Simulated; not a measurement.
## From PBE to G0W0: SnTe (puckered layers in the stacking of the orthorhombic crystal)

Aim: the quasiparticle gap of SnTe (puckered layers in the stacking of the orthorhombic crystal), starting from PBE.

Program: an electronic-structure code. Level of theory: PBE, then G0W0 on it, plane waves, PAW. Results are calculated unless marked as measured.

### Step 1. The starting structure

The cell holds 4 atoms: 2 Sn and 2 Te. Its edges and angles: a = 4.550 Å, b = 4.370 Å, c = 33.500 Å, α = 90.0°, β = 90.0°, γ = 90.0°. Vacuum lies along c.

Structure file:

```cif
data_structure
_symmetry_space_group_name_H-M 'P 1'
_symmetry_Int_Tables_number 1
_cell_length_a 4.5500
_cell_length_b 4.3700
_cell_length_c 33.5000
_cell_angle_alpha 90.000
_cell_angle_beta 90.000
_cell_angle_gamma 90.000
_cell_volume 666.10
loop_
_atom_site_label
_atom_site_type_symbol
_atom_site_fract_x
_atom_site_fract_y
_atom_site_fract_z
_atom_site_occupancy
Sn1 Sn 0.09000 0.25000 0.45291 1
Sn2 Sn 0.59000 0.75000 0.54709 1
Te3 Te 0.52000 0.75000 0.46219 1
Te4 Te 0.02000 0.25000 0.53781 1
```

The start is a generated structure, not a measured one. At the settings of the band run the largest force is still 0.07 eV/Å. Spin-orbit coupling is left out unless a step names it. The Coulomb interaction is cut off across the vacuum.

### Step 2. Relaxing the structure

A relaxation at this level of theory: leftover forces would pass straight into the levels.

This step: DFT, PBE-D3(BJ), plane waves, PAW; PAW set soft_1.

File input.yaml:

```yaml
crystal:
  lattice:
    - [4.55, 0.0, 0.0]
    - [0.0, 4.37, 0.0]
    - [0.0, 0.0, 33.5]
  atoms:
    - { symbol: Sn, position: [0.09, 0.25, 0.4529134328] }
    - { symbol: Sn, position: [0.59, 0.75, 0.5470865672] }
    - { symbol: Te, position: [0.52, 0.75, 0.4621880597] }
    - { symbol: Te, position: [0.02, 0.25, 0.5378119403] }
  periodic: [true, true, false]
kpoints:
  mp_grid: { grid: [6, 6, 1] }
hamiltonian:
  xc: pbe
  dispersion: d3bj
  pseudopotentials: { kind: paw, paw: { folder: soft_1 } }
scf:
  occupations: { method: fermi_dirac, width: 0.02 }
relax:
  f_tol: 0.01
  max_steps: 100
  cell: {}
```

Started as:

```bash
$ dft run input.yaml --threads 3 --pin off --max-ram 92160MiB --backend cuda --events-out ev --progress --plain --runs-dir out --devices 1 --max-vram 13GiB
```

Numbers of over 12 decimals in the logs are rounded to 6 here.

The log of the run:

```text
GPUs: using 1 of 1 available (devices: 1).
Engine: dft, x86_64-unknown-linux-gnu
Pseudopotentials: kind: paw
Pseudopotential: Sn, paw, valence charge 14, recommended cutoff 420 eV (normal), soft_1/Sn.paw
Pseudopotential: Te, paw, valence charge 16, recommended cutoff 420 eV (normal), soft_1/Te.paw
Functional definition: PBE
  parameter kappa = 0.804
  parameter beta = 0.066725
  exchange = pbe_x(kappa = kappa, mu = beta*pi^2/3)
  correlation = pbe_c(beta = beta)
device memory: the entry about to start is reckoned to put 4.7 GiB on a device that reports 26.8 GiB free (of which the cap on the GPU budget leaves the run 13.0 GiB)
GPU FFT provider: cuFFT
GPU libraries: cuBLAS 13.8.2, cuFFT 12.4.0, cuSOLVER 12.3.4
Crystal: 4 atoms, lattice volume = 666.097 Å³
Basis set: ecut = 420 eV, 13107 PW (Γ), exchange–correlation on 64×60×450 points (8 copies of the dense FFT grid, shifted against one another)
Bands: 36, of which v1, the nominal top of the filled ones, is band 30 counted from 1 (29 counted from 0)
Symmetry: 4 space group operations
Space group: Pmn21 (ITA 31), of the structure as read, at distance tolerance 8.7e-5 Å
k-points: 16 of 36 (time reversal used)
Non-local potential: Sn, projectors of the file, l = 0: 2, l = 1: 2, l = 2: 2, l = 3: 1
Non-local potential: Te, projectors of the file, l = 0: 2, l = 1: 2, l = 2: 2, l = 3: 1
PAW form: soft (Blöchl's): semilocal exchange-correlation on the pseudo side does not see the compensation charge
PAW one-centre angular grid: Sn, 590 points (default); XC on 64 Gauss nodes
PAW one-centre angular grid: Te, 590 points (default); XC on 64 Gauss nodes
Initial density: superposition of atomic densities (neutral atoms: chi_scale 0, normalization atom)
Initial wavefunctions: pseudopotential atomic-orbital guess
GPU buffer pool allocated for 216000 grid points (all kernels)
GPU transforms: local potential and band sums: pruned to the plane-wave sphere, on 32×30×225
Functional: x = pbe(κ = 0.804, μ = 0.219515), c = pbe(β = 0.066725)
iter 1 solved again at ethr=1.25e-3 eV; its pass at ethr=3.10e-3 eV (dr2=7.50e-1 eV) is discarded
SCF iter   1: F=—  HF=-26010.576184 eV  |F-HF|=—  |Δ(HF+E_count)|=         —  Δρ=7.60e-3  dr2=7.70e-1  ethr=1.25e-3  ⟨swp⟩=1.9  Hψ=4942  notcnv=0
preconditioner: auto → Resta (q_TF=auto, 1.827 Å⁻¹)  ε∞=1.7  [insulator: Δε(μ)=1.066 eV  Ē_g=7.963 eV  σ=0.020 eV  W_gap=1.00  n_scr=70 (ndim 8)  ℏωp=6.4 eV  f_vac=0.768  D(μ)=0.00/eV (n_scr^D=0)  ε∞_Penn≈1.7  vacuum switching on, ρ_ref=4.6e-3 e/Å³]
SCF iter   2: F=—  HF=-26010.420853 eV  |F-HF|=—  |Δ(HF+E_count)|=   1.55e-1  Δρ=3.82e-3  dr2=9.82e-2  ethr=1.25e-3  ⟨swp⟩=4.1  Hψ=1020  notcnv=0
SCF iter   3: F=—  HF=-26010.414816 eV  |F-HF|=—  |Δ(HF+E_count)|=   6.04e-3  Δρ=1.72e-3  dr2=2.52e-2  ethr=1.64e-4  ⟨swp⟩=4.6  Hψ=1369  notcnv=0  defer=19
SCF iter   4: F=—  HF=-26010.415076 eV  |F-HF|=—  |Δ(HF+E_count)|=   2.60e-4  Δρ=4.46e-4  dr2=2.98e-3  ethr=4.21e-5  ⟨swp⟩=5.1  Hψ=1267  notcnv=0  defer=20
SCF iter   5: F=—  HF=-26010.414593 eV  |F-HF|=—  |Δ(HF+E_count)|=   4.83e-4  Δρ=1.46e-4  dr2=1.08e-4  ethr=4.97e-6  ⟨swp⟩=3.3  Hψ=1154  notcnv=0  defer=22
SCF iter   6: F=—  HF=-26010.414512 eV  |F-HF|=—  |Δ(HF+E_count)|=   8.11e-5  Δρ=3.76e-5  dr2=9.91e-6  ethr=1.81e-7  ⟨swp⟩=3.0  Hψ=1167  notcnv=0  defer=23
SCF iter   7: F=—  HF=-26010.414818 eV  |F-HF|=—  |Δ(HF+E_count)|=   3.07e-4  Δρ=1.06e-5  dr2=6.15e-7  ethr=1.65e-8  ⟨swp⟩=2.9  Hψ=1153  notcnv=0  defer=23
SCF iter   8: F=-26010.414819 eV  HF=-26010.414819 eV  |F-HF|=2.78e-8  |Δ(HF+E_count)|=   6.54e-7  Δρ=2.75e-6  dr2=5.97e-8  ethr=1.67e-10  ⟨swp⟩=8.1  Hψ=2801  notcnv=0
SCF 1 converged in 8 iterations: F = -26010.414819 eV  dr2 = 5.97e-8
  greatest PAW one-centre occupation: 0.998 electrons in one spin orbital (limit 2), on the Te atom at site 2 (counted from 0), in its partial waves of l = 2
relax step   1: F+E_penalty+E_count = -26010.41481897 eV  Δ(F+E_penalty+E_count) = +0.000e0 eV  max|allowed force component| = 3.555e-1 eV/Å  Δτ_max = 0.0000 Å  P = +2.713 N/m  Ω = 666.097 Å³  fix = [c, alpha, beta]  reactions: c +0.000 N/m  (8 SCF iters, dr2 threshold 1.00e-7 eV, accepted)
[...]
relax step   2: F+E_penalty+E_count = -26010.55342310 eV  Δ(F+E_penalty+E_count) = -1.386e-1 eV  max|allowed force component| = 3.781e-1 eV/Å  Δτ_max = 0.1337 Å  P = +0.303 N/m  Ω = 701.552 Å³  energy of the carried Pulay correction = -7.358e-4 eV  fix = [c, alpha, beta]  reactions: c +0.000 N/m  (7 SCF iters, dr2 threshold 4.00e-7 eV, accepted)
[...]
relax step   3: F+E_penalty+E_count = -26010.62775352 eV  Δ(F+E_penalty+E_count) = -7.433e-2 eV  max|allowed force component| = 1.516e-1 eV/Å  Δτ_max = 0.1918 Å  P = -0.203 N/m  Ω = 712.892 Å³  energy of the carried Pulay correction = -9.582e-4 eV  fix = [c, alpha, beta]  reactions: c +0.000 N/m  (7 SCF iters, dr2 threshold 4.00e-7 eV, accepted)
[...]
relax step   4: F+E_penalty+E_count = -26010.63206532 eV  Δ(F+E_penalty+E_count) = -4.312e-3 eV  max|allowed force component| = 7.262e-2 eV/Å  Δτ_max = 0.0577 Å  P = +0.113 N/m  Ω = 711.002 Å³  energy of the carried Pulay correction = -9.215e-4 eV  fix = [c, alpha, beta]  reactions: c +0.000 N/m  (5 SCF iters, dr2 threshold 4.00e-7 eV, accepted)
[...]
relax step   5: F+E_penalty+E_count = -26010.63340401 eV  Δ(F+E_penalty+E_count) = -1.339e-3 eV  max|allowed force component| = 5.864e-3 eV/Å  Δτ_max = 0.0244 Å  P = +0.047 N/m  Ω = 711.540 Å³  energy of the carried Pulay correction = -9.320e-4 eV  fix = [c, alpha, beta]  reactions: c +0.000 N/m  (5 SCF iters, dr2 threshold 3.30e-7 eV, accepted)
[...]
relax step   6: F+E_penalty+E_count = -26010.63370985 eV  Δ(F+E_penalty+E_count) = -3.058e-4 eV  max|allowed force component| = 3.017e-3 eV/Å  Δτ_max = 0.0074 Å  P = +0.034 N/m  Ω = 711.200 Å³  energy of the carried Pulay correction = -9.253e-4 eV  fix = [c, alpha, beta]  reactions: c +0.000 N/m  (6 SCF iters, dr2 threshold 1.34e-8 eV, accepted)
[...]
relax step   7: F+E_penalty+E_count = -26010.63454450 eV  Δ(F+E_penalty+E_count) = -8.346e-4 eV  max|allowed force component| = 3.083e-3 eV/Å  Δτ_max = 0.0000 Å  P = +0.031 N/m  Ω = 711.200 Å³  fix = [c, alpha, beta]  reactions: c +0.000 N/m  stress off target by 3.22e-2 N/m on what of the cell is left free  SCF on the basis re-selected at this cell (its energy is not comparable with the rows above)  (7 SCF iters)
basis re-selected at this cell: Δ(F+E_penalty+E_count) = -8.346e-4 eV, ΔP = -0.002 N/m vs the last step (what re-selecting the basis moved, of the pressure what is left beyond the Pulay correction that the steps carried, after the strain that the cell walked since its last selection, with what the two solves' SCF thresholds leave and, on support functions, any second-order correction that the steps lacked; it is no measure of the basis error at this ecutwfc). The dense FFT grid was sized anew with the basis: this SCF ran on 32×32×225 points, the steps before it on 32×30×225, so part of this shift can come from that change (see relax.cell in the input reference). [rest of the remark cut]
SCF converged after 7 iterations
Free energy (F): -26010.634545 eV
Harris-Foulkes:  -26010.634544 eV  (|F-HF|=2.05e-9)
Internal energy: -26010.634545 eV  (E = F + TS)
E sigma→0 (E₀):  -26010.634545 eV
Fermi energy:    -3.786396 eV
--- Per-component energies (eV) ---
  E_band       = -1508.721723
  E_kinetic    = 674.442605
  E_local      = -106762.900325  (includes V_loc(G=0)·N_el)
  E_nonlocal   = 422.168262
  E_hartree    = 52977.439157
  E_xc         = -494.333159
  E_vxc        = -360.708195  (∫ρ·V_xc dr)
  E_paw        = -18079.536960  (= ΣΔE_a)
  E_vpaw       = -1436.603251  (= ΣTr[D̂ρ^β])
  E_aug_tail   = 0.000765  (compensation charges beyond the density's cutoff)
  E_ewald      = 45253.134595
  E_disp       = -1.049482  (pairwise vdW)
  E_smearing   = -0.000000  (= −TS)
  E_closure    = 0.000000  (closes the sum)
  Σ components = -26010.634545   (vs F -26010.634545, Δ=0.00e0)
--- Forces (eV/Å), atoms counted from 1 ---
  atom   1  Sn     0.00308313    -0.00000000     0.00245569
  atom   2  Sn     0.00308313    -0.00000000    -0.00245569
  atom   3  Te    -0.00308314     0.00000000    -0.00160237
  atom   4  Te    -0.00308314     0.00000000     0.00160237
  max |Σ_I F_I| component: 1.80e-8 eV/Å
--- 2D stress c σ (N/m, compression-positive) ---
        0.030193      -0.000000       0.000000
       -0.000000       0.032218       0.000000
        0.000000       0.000000       0.000000
  P = ½ c Tr σ = 0.0312 N/m
--- Band table (eV; the first three rows and the last of 16) ---
  k-point 0: bands = [... 26 lower, -7.0466, -5.9654, -5.9441, -5.1056, -2.8569, -1.5420 (-1.5420°), -0.9968 (-0.9968°), -0.6924 (-0.6924°), ... 2 higher]
  k-point 1: bands = [... 26 lower, -6.7310, -5.8947, -5.4051, -5.1787, -2.8843, -1.7486 (-1.7486°), -1.5305 (-1.5305°), -1.1920 (-1.1920°), ... 2 higher]
  k-point 2: bands = [... 26 lower, -6.2535, -5.6155, -5.3526, -4.6085, -3.0633, -2.7680, -2.7235, -1.9929, ... 2 higher]
  k-point 15: bands = [... 26 lower, -7.4483, -7.4483, -5.9920, -5.9920, -1.5903, -1.5903, -0.4089, -0.4089, ... 2 higher]
  ° read free of the cell's end (the report's vacuum.weakly_bound_levels)
--- Relaxed structure (6 steps of the walk, 6 accepted, 1 SCFs on fresh bases) ---
  F+E_penalty+E_count = -26010.63454450 eV   max|allowed force component| = 3.083e-3 eV/Å   (the final SCF, on the basis selected at the relaxed cell)
  cell:  # Å, volume = 711.2002 Å³
    - [4.671245, 0.0, 0.0]
    - [0.0, 4.544796, 0.0]
    - [0.0, 0.0, 33.5]
  atoms:
    - { symbol: Sn, position: [0.081130, 0.250000, 0.459188] }
    - { symbol: Sn, position: [0.581130, 0.750000, 0.540812] }
    - { symbol: Te, position: [0.528870, 0.750000, 0.453666] }
    - { symbol: Te, position: [0.028870, 0.250000, 0.546334] }
```

Wall time 15 s (1 × NVIDIA H100 80GB HBM3 (shared by 6 runs) with 3 threads of AMD EPYC 7R13 (Zen 3), shared host); peak memory 1.1 GiB.

The steps of the relaxation:

```
step  energy less that of the first step (eV)  largest force component (eV/Å)  volume (Å³)
   1                                   0.0000                          0.3555       666.10
   2                                  -0.1386                          0.3781       701.55
   3                                  -0.2129                          0.1516       712.89
   4                                  -0.2172                          0.0726       711.00
   5                                  -0.2186                          0.0059       711.54
   6                                  -0.2189                          0.0030       711.20
  7*                                  -0.2197                          0.0031       711.20
```

Relaxation steps marked * repeat the geometry before them on a plane-wave basis chosen anew for their cell, so energy and pressure can jump there.

The run keeps the 4 symmetry operations that it works with, so distortions that break them were not tested.

```csv
cell as run,before,after,change
a (Å),4.550,4.671,+2.7 %
b (Å),4.370,4.545,+4.0 %
```

The atoms that moved most (Å, along periodic axes as changes of fractional coordinates times the final cell, across vacuum about the mean position):

| atom | dx | dy | dz | length |
| --- | --- | --- | --- | --- |
| Te3 | 0.041 | 0.000 | -0.286 | 0.288 |
| Te4 | 0.041 | 0.000 | 0.286 | 0.288 |
| Sn1 | -0.041 | 0.000 | 0.210 | 0.214 |
| Sn2 | -0.041 | 0.000 | -0.210 | 0.214 |

### Step 3. The PBE band structure

Levels along a band path, at the cheap level, show where the edges lie and whether the meshes to come will hold them.

This step: DFT, PBE, plane waves, PAW; PAW set soft_1.

The cell differs from the one that the last finished run ended in (c 33.500 → 29.400 Å).

File input.yaml:

```yaml
crystal:
  lattice:
    - [4.6712448438, 0.0, 0.0]
    - [0.0, 4.5447962522, 0.0]
    - [0.0, 0.0, 29.4]
  atoms:
    - { symbol: Sn, position: [0.0811303308, 0.25, 0.4534961932] }
    - { symbol: Sn, position: [0.5811303308, 0.75, 0.5465038068] }
    - { symbol: Te, position: [0.5288696692, 0.75, 0.447203926] }
    - { symbol: Te, position: [0.0288696692, 0.25, 0.552796074] }
  periodic: [true, true, false]
kpoints:
  mp_grid: { grid: [4, 4, 1] }
  band_path:
    path: [[0, 0, 0], [0.5, 0, 0], [0.5, 0.5, 0], [0, 0.5, 0], [0, 0, 0]]
    npoints: 10
hamiltonian:
  xc: pbe
  pseudopotentials: { kind: paw, paw: { folder: soft_1 } }
scf:
  occupations: { method: fermi_dirac, width: 0.02 }
  n_extra_bands: 5
output:
  eigenvalues: true
  forces: true
  stress: true
  write_density: true
  write_potential: true
  elf: true
  volumetric_format: npy
```

The log of the run:

```text
[...]
GPUs: using 1 of 1 available (devices: 1).
[...]
GPU FFT provider: cuFFT
GPU libraries: cuBLAS 13.8.2, cuFFT 12.4.0, cuSOLVER 12.3.4
Crystal: 4 atoms, lattice volume = 624.158 Å³
Basis set: ecut = 420 eV, 12183 PW (Γ), exchange–correlation on 64×64×400 points (8 copies of the dense FFT grid, shifted against one another)
Bands: 35, of which v1, the nominal top of the filled ones, is band 30 counted from 1 (29 counted from 0)
Symmetry: 4 space group operations
[...]
k-points: 9 of 16 (time reversal used)
[...]
GPU buffer pool allocated for 204800 grid points (all kernels)
[...]
SCF iter   8: F=-26009.612452 eV  HF=-26009.612452 eV  |F-HF|=3.50e-8  |Δ(HF+E_count)|=   1.54e-8  Δρ=2.19e-6  dr2=6.26e-8  ethr=1.67e-10  ⟨swp⟩=24.9  Hψ=3481  notcnv=0
SCF 1 converged in 8 iterations: F = -26009.612452 eV  dr2 = 6.26e-8
[...]
NSCF: frozen V_eff on 41 k-points
SCF converged after 8 iterations
Free energy (F): -26009.612452 eV
[...]
Internal energy: -26009.612452 eV  (E = F + TS)
E sigma→0 (E₀):  -26009.612452 eV
Fermi energy:    -3.836990 eV
[...]
--- Forces (eV/Å), atoms counted from 1 ---
  atom   1  Sn     0.00727760    -0.00000000     0.07115266
  atom   2  Sn     0.00727760    -0.00000000    -0.07115266
  atom   3  Te    -0.00728102     0.00000000     0.02504349
  atom   4  Te    -0.00728102     0.00000000    -0.02504349
  max |Σ_I F_I| component: 6.83e-6 eV/Å
--- 2D stress c σ (N/m, compression-positive) ---
       -0.256336      -0.000000       0.000000
       -0.000000      -0.100150      -0.000000
        0.000000       0.000000       0.000000
  P = ½ c Tr σ = -0.1782 N/m
--- Band table (eV; the first three rows and the last of 9) ---
  k-point 0: bands = [... 26 lower, -7.0386, -5.9635, -5.9399, -5.1023, -2.8502, -1.5321 (-1.5321°), -0.9848 (-0.9848°), -0.6819, ... 1 higher]
  k-point 1: bands = [... 26 lower, -6.4543, -5.7469, -5.2800, -4.9969, -2.8429, -2.4214, -2.1943, -1.4360, ... 1 higher]
  k-point 2: bands = [... 26 lower, -5.7901, -5.7901, -4.7580, -4.7580, -3.0855, -3.0855, -2.9465, -2.9465, ... 1 higher]
  k-point 8: bands = [... 26 lower, -7.4439, -7.4439, -5.9875, -5.9875, -1.5827, -1.5827, -0.4034, -0.4034, ... 1 higher]
  ° read free of the cell's end (the report's vacuum.weakly_bound_levels)
```

Elapsed: 13 s, on 1 × NVIDIA H100 80GB HBM3 (shared by 6 runs) with 3 threads; peak memory 1.2 GiB; 7.7 s of CPU time.

Reading the cycles: dr2 is the Hartree energy of the density residual (eV), the measure of convergence; HF is the Harris–Foulkes estimate of the energy, which meets the free energy F at convergence.

This step gave:

- filled bands: 30
- gap: 0.8477 eV
- valence top at: k = (0.400, 0.000, 0.000)
- conduction bottom at: k = (0.000, 0.400, 0.000)
- least direct gap: 0.8536 eV
- cell height: 29.40 Å
- thickness between outer atoms: 3.104 Å
- ionisation potential (top face): 4.207 eV
- electron affinity (top face): 3.359 eV

The gap is indirect, with the least direct gap 0.006 eV higher.

The electronic bands at the labelled points (eV, zero at the top of the highest nominally filled band):

```csv
point,band 27,band 28,band 29,band 30,band 31,band 32,band 33,band 34
Γ,-2.83,-1.76,-1.73,-0.90,1.36,2.67,3.22,3.52
halfway,-2.17,-1.46,-1.13,-0.70,1.38,1.82,2.06,2.80
X,-1.51,-1.51,-0.39,-0.39,1.19,1.19,1.39,1.39
halfway,-2.41,-2.41,-1.55,-1.55,2.34,2.34,2.89,2.89
S,-3.24,-3.24,-1.78,-1.78,2.62,2.62,3.80,3.80
halfway,-2.47,-2.47,-1.61,-1.61,2.33,2.33,2.79,2.79
Y,-1.58,-1.58,-0.55,-0.55,1.12,1.12,1.26,1.26
halfway,-2.25,-1.54,-1.07,-0.79,1.36,1.79,2.01,2.77
Γ,-2.83,-1.76,-1.73,-0.90,1.36,2.67,3.22,3.52
```

ELF in the ca plane at fractional y = 0.250, with atoms of Sn and Te within 0.2 Å of it. It is the smooth field of the valence electrons, not physical close to the nuclei.

Values, 7 rows by 16 columns, each cell a mean:
```
0.00 0.00 0.00 0.00 0.00 0.04 0.45 0.45 0.29 0.42 0.41 0.33 0.67 0.26 0.03 0.00
0.00 0.00 0.00 0.00 0.00 0.01 0.09 0.31 0.25 0.20 0.53 0.58 0.42 0.08 0.01 0.00
0.00 0.00 0.00 0.00 0.00 0.00 0.01 0.06 0.07 0.04 0.17 0.19 0.06 0.01 0.00 0.00
0.00 0.00 0.00 0.00 0.00 0.00 0.02 0.09 0.11 0.05 0.09 0.10 0.03 0.00 0.00 0.00
0.00 0.00 0.00 0.00 0.00 0.01 0.10 0.29 0.26 0.20 0.47 0.57 0.35 0.06 0.00 0.00
0.00 0.00 0.00 0.00 0.00 0.04 0.40 0.32 0.16 0.40 0.51 0.47 0.70 0.25 0.02 0.00
0.00 0.00 0.00 0.00 0.00 0.09 0.59 0.27 0.06 0.47 0.29 0.16 0.71 0.35 0.04 0.00
```
Columns run along c (16.0 Å, from fractional 0.18 to 0.72 of the cell), rows up along a (4.7 Å). Atoms in or near the plane, at fractional coordinates: Sn at (0.45, 0.08), Te at (0.55, 0.03).

Electrostatic potential energy in the ca plane at fractional y = 0.250, with atoms of Sn and Te within 0.2 Å of it. With pseudopotentials it is smooth inside the atoms' cores, unlike the true potential.

Ten even steps from '0' (-33 eV) to '9' (0 eV), each cell a mean:
```
99999999999999999998400027871153068999999999
99999999999999999999865578986201489999999999
99999999999999999999988899998777899999999999
99999999999999999999999999999999999999999999
99999999999999999999999999999999999999999999
99999999999999999999999999999999999999999999
99999999999999999999999999999999999999999999
99999999999999999999887789999999999999999999
99999999999999999998631258998766899999999999
99999999999999999997204116885100379999999999
99999999999999999986169814761274058999999999
99999999999999999986149604760599048999999999
```
Columns run along c (16.0 Å, from fractional 0.18 to 0.72 of the cell; values clipped at the 3rd and 97th percentile), rows up along a (4.7 Å). Atoms in or near the plane, at fractional coordinates: Sn at (0.45, 0.08), Te at (0.55, 0.03).

(Part 1 of 2 ends here.)

[Paths, hosts, dates, memory and timing lines, banners, echoed tables and standing remarks are left out of the program output.]

[Logs are printed without paths, hosts, clocks, repeated set-up lines and the standing remarks that a program may print on its own settings, such as how far it seeks lower states.]

[Runs of the session that timed out or met a known fault of the program may be left out.]

[Cells called generated may have been cut or substituted from an entry of the Crystallography Open Database or the Materials Project.]

[Hosts, paths, dates, database ids (printed as entryN), source tags and the programs' standing remarks are cut or masked in the printed files.]
